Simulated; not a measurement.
## Quasiparticle gap of ZnIF (1T monolayer (Janus))

Aim: the quasiparticle gap of ZnIF (1T monolayer (Janus)), starting from PBE.

Program: an electronic-structure code. Level of theory: PBE, then G0W0 on it, plane waves, PAW. Results are calculated unless marked as measured.

## Step 1: Starting point

The cell holds 3 atoms: 1 Zn, 1 F and 1 I. Cell: a = 3.114 Å, b = 3.114 Å, c = 32.300 Å, α = 90.0°, β = 90.0°, γ = 120.0°. Vacuum lies along c.

The start is a generated structure, not a measured one. Spin-orbit coupling is left out unless a step names it. The default PAW set here is soft_2. Its files were made with PBE. The Coulomb interaction is cut off across the vacuum.

## Step 2: Relaxation

The structure is relaxed first.

This step: DFT, PBE, plane waves, PAW.

File input.yaml:

```yaml
crystal:
  lattice:
    - [3.11431418, 0.0, 0.0]
    - [-1.55715709, 2.6970751952, 0.0]
    - [0.0, 0.0, 32.3]
  atoms:
    - { symbol: Zn, position: [0.0, 0.0, 0.5] }
    - { symbol: F, position: [0.3333333333, 0.6666666667, 0.5391784608] }
    - { symbol: I, position: [0.6666666667, 0.3333333333, 0.4608215392] }
  periodic: [true, true, false]
kpoints:
  mp_grid: { grid: [9, 9, 1] }
hamiltonian:
  xc: pbe
scf:
  occupations: { method: fermi_dirac, width: 0.02 }
relax:
  f_tol: 0.01
  max_steps: 100
  cell: {}
```

On the command line:

```sh
> dft run input.yaml --threads 4 --pin off --max-ram 13824MiB --backend cpu --events-out ev --progress --plain --runs-dir out
```

Numbers of over 12 decimals in the logs are rounded to 6 here.

Output:

```text
Engine: dft, aarch64-unknown-linux-gnu
Pseudopotentials: kind: paw
Pseudopotential: Zn, paw, valence charge 12, recommended cutoff 420 eV (normal), Zn.paw
Pseudopotential: F, paw, valence charge 7, recommended cutoff 420 eV (normal), F.paw
Pseudopotential: I, paw, valence charge 17, recommended cutoff 420 eV (normal), I.paw
Functional definition: PBE
  parameter kappa = 0.804
  parameter beta = 0.066725
  exchange = pbe_x(kappa = kappa, mu = beta*pi^2/3)
  correlation = pbe_c(beta = beta)
Crystal: 3 atoms, lattice volume = 271.305 Å³
Basis set: ecut = 420 eV, 5255 PW (Γ), exchange–correlation on 48×48×432 points (8 copies of the dense FFT grid, shifted against one another)
Bands: 22, of which v1, the nominal top of the filled ones, is band 18 counted from 1 (17 counted from 0)
Symmetry: 6 space group operations
Space group: P3m1 (ITA 156), of the structure as read, at distance tolerance 6.5e-5 Å
k-points: 12 of 81 (time reversal used)
Non-local potential: Zn, projectors of the file, l = 0: 2, l = 1: 2, l = 2: 3, l = 3: 1
Non-local potential: F, projectors of the file, l = 0: 2, l = 1: 2, l = 2: 1
Non-local potential: I, projectors of the file, l = 0: 2, l = 1: 2, l = 2: 2, l = 3: 2
PAW form: soft (Blöchl's): semilocal exchange-correlation on the pseudo side does not see the compensation charge
PAW one-centre angular grid: Zn, 590 points (default); XC on 64 Gauss nodes
PAW one-centre angular grid: F, 110 points (default); XC on 64 Gauss nodes
PAW one-centre angular grid: I, 590 points (default); XC on 64 Gauss nodes
Initial density: superposition of atomic densities (neutral atoms: chi_scale 0, normalization atom), corrected by the library's trained network
Initial wavefunctions: pseudopotential atomic-orbital guess
Functional: x = pbe(κ = 0.804, μ = 0.219515), c = pbe(β = 0.066725)
SCF iter   1: F=—  HF=-11635.654296 eV  |F-HF|=—  |Δ(HF+E_count)|=         —  Δρ=3.69e-3  dr2=1.34e-1  ethr=1.77e-3  ⟨swp⟩=20.8  Hψ=2985  notcnv=0
preconditioner: auto → Resta (q_TF=auto, 1.948 Å⁻¹)  ε∞=1.8  [insulator: Δε(μ)=1.154 eV  Ē_g=13.140 eV  σ=0.020 eV  W_gap=1.00  n_scr=20 (ndim 8)  ℏωp=11.5 eV  f_vac=0.815  D(μ)=0.00/eV (n_scr^D=0)  ε∞_Penn≈1.8  vacuum switching on, ρ_ref=1.3e-2 e/Å³]
SCF iter   2: F=—  HF=-11635.643743 eV  |F-HF|=—  |Δ(HF+E_count)|=   1.06e-2  Δρ=3.72e-3  dr2=8.72e-2  ethr=3.74e-4  ⟨swp⟩=5.8  Hψ=834  notcnv=0
SCF iter   3: F=—  HF=-11635.629968 eV  |F-HF|=—  |Δ(HF+E_count)|=   1.38e-2  Δρ=9.69e-4  dr2=5.87e-3  ethr=2.42e-4  ⟨swp⟩=5.8  Hψ=618  notcnv=0
SCF iter   4: F=—  HF=-11635.630147 eV  |F-HF|=—  |Δ(HF+E_count)|=   1.78e-4  Δρ=5.83e-4  dr2=1.10e-3  ethr=1.63e-5  ⟨swp⟩=4.2  Hψ=758  notcnv=0
SCF iter   5: F=—  HF=-11635.630148 eV  |F-HF|=—  |Δ(HF+E_count)|=   1.37e-6  Δρ=2.37e-4  dr2=8.23e-5  ethr=3.06e-6  ⟨swp⟩=3.6  Hψ=641  notcnv=0
SCF iter   6: F=—  HF=-11635.630134 eV  |F-HF|=—  |Δ(HF+E_count)|=   1.39e-5  Δρ=1.15e-4  dr2=2.99e-5  ethr=2.29e-7  ⟨swp⟩=3.8  Hψ=689  notcnv=0
SCF iter   7: F=—  HF=-11635.630130 eV  |F-HF|=—  |Δ(HF+E_count)|=   3.54e-6  Δρ=2.47e-5  dr2=1.48e-6  ethr=8.31e-8  ⟨swp⟩=3.6  Hψ=545  notcnv=0
SCF iter   8: F=—  HF=-11635.630131 eV  |F-HF|=—  |Δ(HF+E_count)|=   8.29e-7  Δρ=1.57e-5  dr2=4.16e-7  ethr=4.10e-9  ⟨swp⟩=3.7  Hψ=670  notcnv=0
SCF iter   9: F=-11635.630132 eV  HF=-11635.630132 eV  |F-HF|=1.90e-8  |Δ(HF+E_count)|=   2.95e-7  Δρ=3.55e-6  dr2=3.11e-8  ethr=2.78e-10  ⟨swp⟩=5.9  Hψ=1600  notcnv=0
SCF 1 converged in 9 iterations: F = -11635.630132 eV  dr2 = 3.11e-8
  greatest PAW one-centre occupation: 0.999 electrons in one spin orbital (limit 2), on the I atom at site 2 (counted from 0), in its partial waves of l = 2
relax step   1: F+E_penalty+E_count = -11635.63013161 eV  Δ(F+E_penalty+E_count) = +0.000e0 eV  max|allowed force component| = 1.067e1 eV/Å  Δτ_max = 0.0000 Å  P = +45.319 N/m  Ω = 271.305 Å³  fix = [c, alpha, beta]  reactions: c +0.000 N/m  (9 SCF iters, dr2 threshold 1.00e-7 eV, accepted)
[... from here on, the SCF cycles and remarks between the steps are left out ...]
relax step   2: F+E_penalty+E_count = -11639.30206544 eV  Δ(F+E_penalty+E_count) = -3.672e0 eV  max|allowed force component| = 3.259e0 eV/Å  Δτ_max = 0.1757 Å  P = +18.072 N/m  Ω = 298.383 Å³  energy of the carried Pulay correction = -1.087e-2 eV  fix = [c, alpha, beta]  reactions: c +0.000 N/m  (10 SCF iters, dr2 threshold 3.00e-7 eV, accepted)
relax step   3: F+E_penalty+E_count = -11640.16446565 eV  Δ(F+E_penalty+E_count) = -8.624e-1 eV  max|allowed force component| = 1.428e0 eV/Å  Δτ_max = 0.0833 Å  P = +8.801 N/m  Ω = 327.009 Å³  energy of the carried Pulay correction = -2.130e-2 eV  fix = [c, alpha, beta]  reactions: c +0.000 N/m  (8 SCF iters, dr2 threshold 3.00e-7 eV, accepted)
relax step   4: F+E_penalty+E_count = -11640.47416623 eV  Δ(F+E_penalty+E_count) = -3.097e-1 eV  max|allowed force component| = 4.247e-1 eV/Å  Δτ_max = 0.0541 Å  P = +1.846 N/m  Ω = 353.866 Å³  energy of the carried Pulay correction = -3.022e-2 eV  fix = [c, alpha, beta]  reactions: c +0.000 N/m  (8 SCF iters, dr2 threshold 3.00e-7 eV, accepted)
relax step   5: F+E_penalty+E_count = -11640.49293825 eV  Δ(F+E_penalty+E_count) = -1.877e-2 eV  max|allowed force component| = 9.720e-2 eV/Å  Δτ_max = 0.0237 Å  P = +0.220 N/m  Ω = 359.626 Å³  energy of the carried Pulay correction = -3.204e-2 eV  fix = [c, alpha, beta]  reactions: c +0.000 N/m  (7 SCF iters, dr2 threshold 3.00e-7 eV, accepted)
relax step   6: F+E_penalty+E_count = -11640.49379279 eV  Δ(F+E_penalty+E_count) = -8.545e-4 eV  max|allowed force component| = 9.713e-3 eV/Å  Δτ_max = 0.0106 Å  P = +0.005 N/m  Ω = 359.963 Å³  energy of the carried Pulay correction = -3.214e-2 eV  fix = [c, alpha, beta]  reactions: c +0.000 N/m  (5 SCF iters, dr2 threshold 3.00e-7 eV, accepted)
relax step   7: F+E_penalty+E_count = -11640.70291587 eV  Δ(F+E_penalty+E_count) = -2.091e-1 eV  max|allowed force component| = 2.457e-2 eV/Å  Δτ_max = 0.0000 Å  P = +3.034 N/m  Ω = 359.963 Å³  fix = [c, alpha, beta]  reactions: c +0.000 N/m  stress off target by 3.03e0 N/m on what of the cell is left free  SCF on the basis re-selected at this cell (its energy is not comparable with the rows above)  (10 SCF iters)
relax step   8: F+E_penalty+E_count = -11640.74715152 eV  Δ(F+E_penalty+E_count) = -4.424e-2 eV  max|allowed force component| = 6.384e-1 eV/Å  Δτ_max = 0.0603 Å  P = +1.102 N/m  Ω = 380.532 Å³  energy of the carried Pulay correction = -6.737e-3 eV  fix = [c, alpha, beta]  reactions: c +0.000 N/m  (9 SCF iters, dr2 threshold 3.00e-7 eV, accepted)
relax step   9: F+E_penalty+E_count = -11640.78081126 eV  Δ(F+E_penalty+E_count) = -3.366e-2 eV  max|allowed force component| = 9.645e-2 eV/Å  Δτ_max = 0.0557 Å  P = +0.246 N/m  Ω = 390.221 Å³  energy of the carried Pulay correction = -1.107e-2 eV  fix = [c, alpha, beta]  reactions: c +0.000 N/m  (8 SCF iters, dr2 threshold 3.00e-7 eV, accepted)
relax step  10: F+E_penalty+E_count = -11640.78072918 eV  Δ(F+E_penalty+E_count) = +8.209e-5 eV  max|allowed force component| = 5.223e-3 eV/Å  Δτ_max = 0.0104 Å  P = +0.028 N/m  Ω = 392.897 Å³  energy of the carried Pulay correction = -1.242e-2 eV  fix = [c, alpha, beta]  reactions: c +0.000 N/m  (6 SCF iters, dr2 threshold 3.00e-7 eV, accepted)
relax step  11: F+E_penalty+E_count = -11640.79515309 eV  Δ(F+E_penalty+E_count) = -1.442e-2 eV  max|allowed force component| = 4.307e-3 eV/Å  Δτ_max = 0.0000 Å  P = +0.108 N/m  Ω = 392.897 Å³  fix = [c, alpha, beta]  reactions: c +0.000 N/m  stress off target by 1.08e-1 N/m on what of the cell is left free  SCF on the basis re-selected at this cell (its energy is not comparable with the rows above)  (10 SCF iters)
relax step  12: F+E_penalty+E_count = -11640.79501118 eV  Δ(F+E_penalty+E_count) = +1.419e-4 eV  max|allowed force component| = 2.064e-3 eV/Å  Δτ_max = 0.0021 Å  P = +0.017 N/m  Ω = 394.120 Å³  energy of the carried Pulay correction = -2.911e-4 eV  fix = [c, alpha, beta]  reactions: c +0.000 N/m  (6 SCF iters, dr2 threshold 1.86e-8 eV, accepted)
relax step  13: F+E_penalty+E_count = -11640.79533336 eV  Δ(F+E_penalty+E_count) = -3.222e-4 eV  max|allowed force component| = 2.093e-3 eV/Å  Δτ_max = 0.0000 Å  P = +0.019 N/m  Ω = 394.120 Å³  fix = [c, alpha, beta]  reactions: c +0.000 N/m  stress off target by 1.86e-2 N/m on what of the cell is left free  SCF on the basis re-selected at this cell (its energy is not comparable with the rows above)  (8 SCF iters)
basis re-selected at this cell: Δ(F+E_penalty+E_count) = -3.222e-4 eV, ΔP = +0.001 N/m vs the last step (what re-selecting the basis moved, of the pressure what is left beyond the Pulay correction that the steps carried, after the strain that the cell walked since its last selection, with what the two solves' SCF thresholds leave and, on support functions, any second-order correction that the steps lacked; it is no m [...]
SCF converged after 8 iterations
Free energy (F): -11640.795333 eV
Harris-Foulkes:  -11640.795333 eV  (|F-HF|=3.84e-8)
Internal energy: -11640.795333 eV  (E = F + TS)
E sigma→0 (E₀):  -11640.795333 eV
Fermi energy:    -4.753664 eV
--- Per-component energies (eV) ---
  E_band       = -816.474896
  E_kinetic    = 524.235676
  E_local      = -69145.433058  (includes V_loc(G=0)·N_el)
  E_nonlocal   = 602.311804
  E_hartree    = 34185.599666
  E_xc         = -342.746019
  E_vxc        = -279.826062  (∫ρ·V_xc dr)
  E_paw        = -6849.984853  (= ΣΔE_a)
  E_vpaw       = -888.964550  (= ΣTr[D̂ρ^β])
  E_aug_tail   = 0.001722  (compensation charges beyond the density's cutoff)
  E_ewald      = 29385.219727
  E_smearing   = -0.000000  (= −TS)
  E_closure    = 0.000000  (closes the sum)
  Σ components = -11640.795333   (vs F -11640.795333, Δ=0.00e0)
--- Forces (eV/Å), atoms counted from 1 ---
  atom   1  Zn     0.00000000    -0.00000000    -0.00099861
  atom   2  F     -0.00000000     0.00000000    -0.00109390
  atom   3  I      0.00000000    -0.00000000     0.00209277
  max |Σ_I F_I| component: 2.59e-7 eV/Å
--- 2D stress c σ (N/m, compression-positive) ---
        0.018594      -0.000000      -0.000000
       -0.000000       0.018594      -0.000000
       -0.000000      -0.000000       0.000000
  P = ½ c Tr σ = 0.0186 N/m
--- Relaxed structure (10 steps of the walk, 10 accepted, 3 SCFs on fresh bases) ---
  F+E_penalty+E_count = -11640.79533336 eV   max|allowed force component| = 2.093e-3 eV/Å   (the final SCF, on the basis selected at the relaxed cell)
  cell:  # Å, volume = 394.1200 Å³
    - [3.753597, 0, 0]
    - [-1.876799, 3.250711, 0]
    - [0, 0, 32.3]
  atoms:
    - { symbol: Zn, position: [6.90797401597833e-18, 0, 0.508999] }
    - { symbol: F, position: [0.333333, 0.666667, 0.534277] }
    - { symbol: I, position: [0.666667, 0.333333, 0.456724] }
```

Wall time 44 s (4 threads of Arm Neoverse V1, shared host); peak memory 0.65 GiB; 2.7 min of CPU time.

Relaxation path:

```
step  energy less that of the first step (eV)  largest force component (eV/Å)  volume (Å³)
   1                                   0.0000                         10.6716       271.31
   2                                  -3.6719                          3.2594       298.38
   3                                  -4.5343                          1.4276       327.01
   4                                  -4.8440                          0.4247       353.87
   5                                  -4.8628                          0.0972       359.63
   6                                  -4.8637                          0.0097       359.96
  7*                                  -5.0728                          0.0246       359.96
   8                                  -5.1170                          0.6384       380.53
   9                                  -5.1507                          0.0964       390.22
  10                                  -5.1506                          0.0052       392.90
 11*                                  -5.1650                          0.0043       392.90
  12                                  -5.1649                          0.0021       394.12
 13*                                  -5.1652                          0.0021       394.12
```

Relaxation steps marked * repeat the geometry before them on a plane-wave basis chosen anew for their cell, so energy and pressure can jump there.

The run keeps the 6 symmetry operations that it works with, so distortions that break them were not tested.

```
cell as run  before  after   change
      a (Å)   3.114  3.754  +20.5 %
      b (Å)   3.114  3.754  +20.5 %
```

The atoms that moved most (Å, along periodic axes as changes of fractional coordinates times the final cell, across vacuum about the mean position):

```
atom     dx     dy      dz  length
 Zn1  0.000  0.000   0.291   0.291
  F2  0.000  0.000  -0.158   0.158
  I3  0.000  0.000  -0.132   0.132
```

The relaxed structure:

```xyz
3
Lattice="3.7536 0.0000 0.0000 -1.8768 3.2507 0.0000 0.0000 0.0000 32.3000" Properties=species:S:1:pos:R:3
Zn    0.0000    0.0000   16.4407
F     0.0000    2.1671   17.2572
I     1.8768    1.0836   14.7522
```

## Step 3: Bands along the symmetry lines

Levels along a band path and on the mesh show where this functional puts the band edges.

The cell differs from the one that the last finished run ended in (c 32.300 → 28.200 Å).

File input.yaml:

```yaml
crystal:
  lattice:
    - [3.7535973276, 0.0, 0.0]
    - [-1.8767986638, 3.2507106413, 0.0]
    - [0.0, 0.0, 28.2]
  atoms:
    - { symbol: Zn, position: [0.0, 0.0, 0.5154609544] }
    - { symbol: F, position: [0.3333333333, 0.6666666667, 0.5444144043] }
    - { symbol: I, position: [0.6666666667, 0.3333333333, 0.4555855957] }
  periodic: [true, true, false]
kpoints:
  mp_grid: { grid: [6, 6, 1] }
  band_path:
    path:
      - [0, 0, 0]
      - [0.5, 0, 0]
      - [0.3333333333333, 0.3333333333333, 0]
      - [0, 0, 0]
    npoints: 10
hamiltonian:
  xc: pbe
scf:
  occupations: { method: fermi_dirac, width: 0.02 }
  n_extra_bands: 5
output:
  eigenvalues: true
  forces: true
  stress: true
  write_density: true
  write_potential: true
  elf: true
  volumetric_format: npy
```

Output:

```text
[...]
Crystal: 3 atoms, lattice volume = 344.092 Å³
Basis set: ecut = 420 eV, 6779 PW (Γ), exchange–correlation on 54×54×384 points (8 copies of the dense FFT grid, shifted against one another)
Bands: 23, of which v1, the nominal top of the filled ones, is band 18 counted from 1 (17 counted from 0)
Symmetry: 6 space group operations
[...]
k-points: 7 of 36 (time reversal used)
[...]
SCF iter   1: F=—  HF=-11640.791332 eV  |F-HF|=—  |Δ(HF+E_count)|=         —  Δρ=1.46e-3  dr2=1.39e-2  ethr=1.77e-3  ⟨swp⟩=18.1  Hψ=1380  notcnv=0
[...]
SCF iter   9: F=-11640.791464 eV  HF=-11640.791464 eV  |F-HF|=1.98e-8  |Δ(HF+E_count)|=   1.22e-7  Δρ=2.15e-6  dr2=1.24e-8  ethr=2.78e-10  ⟨swp⟩=26.1  Hψ=1727  notcnv=0
SCF 1 converged in 9 iterations: F = -11640.791464 eV  dr2 = 1.24e-8
[...]
NSCF: frozen V_eff on 31 k-points
WARN: The output density's exchange-correlation potential varies sharply where the density is thin. Do not read a vacuum level from v_tot or v_xc, or from such a field of the output density. On a cell that repeats whose density bears no net charge and no dipole along the vacuum's axis use v_es (v_loc + v_h of the components); under efield.dipole_correction with no amplitude use v_es + v_field, which holds any externa [...]
SCF converged after 9 iterations
Free energy (F): -11640.791464 eV
[...]
Internal energy: -11640.791464 eV  (E = F + TS)
E sigma→0 (E₀):  -11640.791464 eV
Fermi energy:    -4.750674 eV
[...]
--- Forces (eV/Å), atoms counted from 1 ---
  atom   1  Zn     0.00000000    -0.00000000    -0.00338094
  atom   2  F      0.00000000     0.00000000    -0.00118200
  atom   3  I     -0.00000000    -0.00000000     0.00458394
  max |Σ_I F_I| component: 2.10e-5 eV/Å
--- 2D stress c σ (N/m, compression-positive) ---
        0.049272       0.000000       0.000000
        0.000000       0.049272       0.000000
        0.000000       0.000000       0.000000
  P = ½ c Tr σ = 0.0493 N/m
--- Band table (eV; the first three rows and the last of 7) ---
  k-point 0: bands = [... 14 lower, -9.0311, -8.2419, -5.4643, -5.4643, -4.0509, -0.8306 (-0.8318°), -0.3044 (-0.3265°), 0.2656, ... 1 higher]
  k-point 1: bands = [... 14 lower, -9.1424, -8.0590, -6.8889, -5.7595, -3.5329, -0.4591 (-0.4602°), -0.2008 (-0.2026°), 0.6035, ... 1 higher]
  k-point 2: bands = [... 14 lower, -9.3867, -8.4667, -7.5610, -6.2290, -3.1610, -0.8735, 0.3623 (0.3622°), 1.2496, ... 1 higher]
  k-point 6: bands = [... 14 lower, -9.4692, -8.9775, -7.9892, -6.9619, -2.8354, 0.0993, 1.1781, 1.5633, ... 1 higher]
  ° read free of the cell's end (the report's vacuum.weakly_bound_levels)
```

Run time: 5.9 s. Hardware: 4 threads; peak memory 0.62 GiB.

In the SCF lines HF is the Harris–Foulkes energy and dr2 the Hartree energy of the density residual, in eV; the loop may stop once dr2 is under the threshold and the program's other checks hold. Hψ counts applications of the Hamiltonian.

Numbers from this step:

```yaml
filled_bands: 18
gap: 1.413 eV
valence_top_at: Γ
conduction_bottom_at: Γ
least_direct_gap: 1.413 eV
cell_height: 28.20 Å
thickness_between_outer_atoms: 2.505 Å
ionisation_potential_top_face: 5.739 eV
electron_affinity_top_face: 4.325 eV
```

Over mesh and path the gap is 1.413 eV, direct, at k = Γ. The program's warnings for this run: xc potential rough in thin density.

Electronic bands along the path, in eV, zero at the top of the highest nominally filled band:

```
  point  band 15  band 16  band 17  band 18  band 19  band 20  band 21  band 22
      Γ    -3.57    -2.78     0.00     0.00     1.41     4.63     5.16     5.73
halfway    -3.80    -2.51    -2.24    -0.55     2.26     4.68     5.53     6.49
      M    -4.06    -3.26    -1.76    -0.96     1.93     5.09     5.87     6.83
halfway    -4.18    -3.29    -1.89    -1.61     2.34     5.90     6.32     6.84
      K    -4.00    -3.51    -2.52    -1.50     2.63     5.56     6.64     7.03
halfway    -3.93    -2.61    -2.17    -1.09     2.44     5.04     5.79     6.76
      Γ    -3.57    -2.78     0.00     0.00     1.41     4.63     5.16     5.73
```

ELF in the ca plane at fractional y = 0.000, with atoms of Zn within 0.2 Å of it. It is the smooth field of the valence electrons, not physical close to the nuclei.

Ten even steps from '0' (0.00) to '9' (0.75), each cell a mean:
```
00000000000000001111000110000000000000000000
00000000000001233432111100000000000000000000
00000000000024678863211110000000000000000000
00000000000247999986211222100000000000000000
00000000000258999886201343100000000000000000
00000000000258999986201333100000000000000000
00000000000136899875211111000000000000000000
00000000000012456642211100000000000000000000
00000000000000012222100110000000000000000000
00000000000000000111000110000000000000000000
```
Columns run along c (16.0 Å, from fractional 0.25 to 0.81 of the cell), rows up along a (3.8 Å). Atoms in or near the plane, at fractional coordinates: Zn at (0.52, 0.00).

Electrostatic potential energy in the ca plane at fractional y = 0.000, with atoms of Zn within 0.2 Å of it. With pseudopotentials it is smooth inside the atoms' cores, unlike the true potential.

Values in eV, 6 rows by 16 columns, each cell a mean:
```
  0   0   0   0   0   0  -1  -3 -23 -25  -4   0   0   0   0   0
  0   0   0   0   0  -1  -2  -5  -8  -9  -1   0   0   0   0   0
  0   0   0   0   0  -1  -5 -11  -4  -2   0   0   0   0   0   0
  0   0   0   0   0  -1  -4  -9  -4  -2   0   0   0   0   0   0
  0   0   0   0   0   0  -2  -4 -13 -14  -2   0   0   0   0   0
  0   0   0   0   0   0  -1  -3 -25 -26  -4   0   0   0   0   0
```
Columns run along c (16.0 Å, from fractional 0.20 to 0.77 of the cell; values clipped at the 3rd and 97th percentile), rows up along a (3.8 Å). Atoms in or near the plane, at fractional coordinates: Zn at (0.52, 0.00).

(Continued in part 2 of 2.)

[Paths, hosts, dates, memory and timing lines, banners, echoed tables and standing remarks are left out of the program output.]

[Logs are printed without paths, hosts, clocks, repeated set-up lines and the standing remarks that a program may print on its own settings, such as how far it seeks lower states.]

[Runs of the session that timed out or met a known fault of the program may be left out.]

[Cells called generated may have been cut or substituted from an entry of the Crystallography Open Database or the Materials Project.]

[Hosts, paths, dates, database ids (printed as entryN), source tags and the programs' standing remarks are cut or masked in the printed files.]
